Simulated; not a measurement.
# Transmission past a defect: GaP wire along [110], 2 atoms a period, H-terminated, vacancy of one edge or surface Ga, part 2 of 4

Wanted: the relaxed defect and the transmission past it, beside the channels of the perfect wire.

DFT PBE, plane waves, PAW; relaxation of a wire's period (the session's first sound run).

So far. Step 2 (The relaxed wire): The cell's length comes to 3.966 Å with spin left out.

**3. The wire at its relaxed period**

This step: DFT PBE, plane waves, PAW; channels and complex bands of a perfect wire.

At the relaxed period the Bloch states of the perfect wire are found at each energy: those that move forward count the open channels, and those that decay describe how a disturbance dies away inside the wire itself. An energy step of 0.035 eV is under the 0.039 eV that the program asks for its thermal average at 300 K.

The input, input.yaml:

```yaml
crystal:
  lattice:
    - [9.915, 0.0, 0.0]
    - [0.0, 9.38, 0.0]
    - [0.0, 0.0, 3.9661700901]
  atoms:
    - { symbol: H, position: [0.352263935, 0.353035414, 0.0] }
    - { symbol: Ga, position: [0.425829113, 0.5, 0.0] }
    - { symbol: P, position: [0.564082276, 0.5, 0.5] }
    - { symbol: H, position: [0.657196683, 0.38514688, 0.5] }
    - { symbol: H, position: [0.657196683, 0.61485312, 0.5] }
    - { symbol: H, position: [0.352263935, 0.646964586, 0.0] }
kpoints:
  mp_grid: { grid: [1, 1, 21] }
scf:
  occupations: { method: fermi_dirac, width: 0.05 }
hamiltonian:
  xc: pbe
output:
  transmission:
    e_range: [-1.26, 1.26]
    de: 0.035
    kmesh: [1, 1]
    reduced_basis: true
    leads: [[0, 0]]
basis:
  ecutwfc: "350 eV"
```

The run is started by

```bash
$ dft run input.yaml --threads 4 --pin off --max-ram 16384MiB --backend cpu --events-out ev --progress --plain --runs-dir out
```

Numbers of over 12 decimals in the logs are rounded to 6 here.

The program printed:

```text
Warning: basis.ecutwfc = 350 eV is below the records' recommended 420 eV, and the density's cutoff is lower with it unless basis.ecutrho_ratio is high enough to keep the records' density cutoff: compare with a run at a higher cutoff
[...]
Crystal: 6 atoms, lattice volume = 368.865 Å³
Basis set: ecut = 350 eV, 5467 PW (Γ)
Bands: 17, of which v1, the nominal top of the filled ones, is band 11 counted from 1 (10 counted from 0)
Symmetry: 4 space group operations
[...]
k-points: 11 of 21
[...]
SCF iter   1: F=—  HF=-4602.122504 eV  |F-HF|=—  |Δ(HF+E_count)|=         —  Δρ=1.87e-3  dr2=3.92e-2  ethr=1.77e-3  ⟨swp⟩=7.2  Hψ=1287  notcnv=0
[...]
SCF iter   7: F=-4602.119298 eV  HF=-4602.119298 eV  |F-HF|=2.50e-8  |Δ(HF+E_count)|=   4.07e-7  Δρ=1.76e-6  dr2=7.76e-9  ethr=4.55e-10  ⟨swp⟩=10.9  Hψ=844  notcnv=0
SCF 1 converged in 7 iterations: F = -4602.119298 eV  dr2 = 7.76e-9
[...]
transmission: 5 of 30 steps passed
transmission: 10 of 30 steps passed
[...]
transmission: 30 of 30 steps passed
Second SCF, for the conductance: iteration 1, dr2 1.054e-8 eV
Second SCF, for the conductance: iteration 2, dr2 1.067e-8 eV
Second SCF, for the conductance: iteration 3, dr2 1.925e-9 eV
transmission: 5 of 30 steps passed
transmission: 10 of 30 steps passed
[...]
transmission: 30 of 30 steps passed
SCF converged after 7 iterations
Free energy (F): -4602.119298 eV
[...]
Internal energy: -4602.119298 eV  (E = F + TS)
E sigma→0 (E₀):  -4602.119298 eV
Fermi energy:    -2.670140 eV
[...]
--- Band table (eV; the first three rows and the last of 11) ---
  k-point 0: bands = [... 7 lower, -8.8723, -5.7868, -5.7614, -4.6810, -0.6727, 0.2919, 0.6403, 0.9900, ... 2 higher]
  k-point 1: bands = [... 7 lower, -8.8670, -5.8157, -5.7576, -4.7548, -0.5340, 0.2975, 0.6461, 0.9986, ... 2 higher]
  k-point 2: bands = [... 7 lower, -8.8514, -5.9128, -5.7467, -4.9288, -0.1590, 0.3096, 0.6617, 1.0234, ... 2 higher]
  k-point 10: bands = [... 7 lower, -8.6173, -7.5068, -5.5995, -5.5941, 0.4751, 0.6002, 0.9347, 1.8760, ... 2 higher]
--- Transmission ---
  basis      : 683 plane waves across, 5 finite elements along
  points     : 1, standing for a mesh of 1 x 1
  filling    : by a second SCF (3 iterations) under fermi_dirac of width 0.025852 eV on a mesh of 1 x 1 x 43, whose Fermi level is -2.672854 eV
  energies   : 73 from -1.260000 to 1.260000 eV about the Fermi level, 0.035000 eV apart; the leads are filled to 0.000000 eV, and channels, transmission and decay are at 0.000000 eV
  crystal 0  : H4Ga1P1, at the sites [0, 0], period 3.9662 Å: whole cells are its period
    offset         : up to 0.0000 Å between an atom of the period and one for which it stands
    channels       : 0.000000e0 a spin
    conductance    : none, crystal 0 has no channel at the energies, or these end too early or step too widely for 300 K: set another output.transmission.e_range or a lower de, or, where they end at an eighth of basis.ecutwfc, a higher one
    slowest decay  : 0.2148 /Å at (0.0000, 0.0000)
```

Wall time 76 s (4 threads of Arm Neoverse V1, shared host); peak memory 0.75 GiB.

In the SCF lines HF is the Harris–Foulkes energy and dr2 the Hartree energy of the density residual, in eV; the loop may stop once dr2 is under the threshold and the program's other checks hold. Hψ counts applications of the Hamiltonian.

Numbers from this step:

```
channels at the energy nearest the Fermi level, one spin        : 0
slowest decay in the lead at the energy nearest the Fermi level : 0.2148 Å⁻¹
band gap                                                        : 4.008 eV
```

The open channels of the lead, one spin stays at 0 for energy from -1.26 to 1.26 eV.

The slowest values at each energy, most degenerate partners merged, listed up to 1.5 1/Å. Im kz of the slowest decaying states against energy, zero at the Fermi level:

| energy (eV) | decay 1 (Å⁻¹) | decay 2 (Å⁻¹) | decay 3 (Å⁻¹) | decay 4 (Å⁻¹) |
| --- | --- | --- | --- | --- |
| -1.190 | 0.189 | 0.599 | 0.739 | 1.10 |
| -1.085 | 0.196 | 0.599 | 0.740 | 1.09 |
| -1.015 | 0.199 | 0.598 | 0.740 | 1.08 |
| -0.910 | 0.204 | 0.597 | 0.740 | 1.06 |
| -0.805 | 0.208 | 0.595 | 0.739 | 1.05 |
| -0.700 | 0.211 | 0.593 | 0.738 | 1.04 |
| -0.595 | 0.213 | 0.590 | 0.737 | 1.02 |
| -0.490 | 0.215 | 0.587 | 0.735 | 1.01 |
| -0.385 | 0.216 | 0.583 | 0.733 | 0.996 |
| -0.315 | 0.216 | 0.581 | 0.731 | 0.987 |
| -0.210 | 0.216 | 0.576 | 0.728 | 0.972 |
| -0.105 | 0.216 | 0.571 | 0.725 | 0.957 |
| 0.000 | 0.215 | 0.566 | 0.722 | 0.943 |
| 0.105 | 0.213 | 0.560 | 0.718 | 0.927 |
| 0.210 | 0.211 | 0.554 | 0.714 | 0.912 |
| 0.315 | 0.209 | 0.548 | 0.709 | 0.896 |
| 0.385 | 0.207 | 0.543 | 0.706 | 0.885 |
| 0.490 | 0.203 | 0.536 | 0.701 | 0.869 |
| 0.595 | 0.199 | 0.529 | 0.696 | 0.853 |
| 0.700 | 0.195 | 0.521 | 0.690 | 0.836 |
| 0.805 | 0.189 | 0.512 | 0.684 | 0.818 |
| 0.910 | 0.183 | 0.503 | 0.678 | 0.801 |
| 1.015 | 0.177 | 0.494 | 0.671 | 0.782 |
| 1.085 | 0.172 | 0.487 | 0.667 | 0.770 |
| 1.190 | 0.164 | 0.477 | 0.660 | 0.751 |

By hand: a barrier of this wire, of length L, would pass T ∝ exp(−2κL) at this energy; with κ = 0.215 Å⁻¹ one decade takes ln 10 / (2κ) = 5.36 Å.

At the computed energy nearest the Fermi level there are 0 channels a spin; the gap is 4.01 eV.

[end of part 2 of 4]

[Logs are printed without paths, hosts, clocks, repeated set-up lines and the standing remarks that a program may print on its own settings, such as how far it seeks lower states.]

[Hosts, paths, dates, database ids (printed as entryN), source tags and the programs' standing remarks are cut or masked in the printed files.]
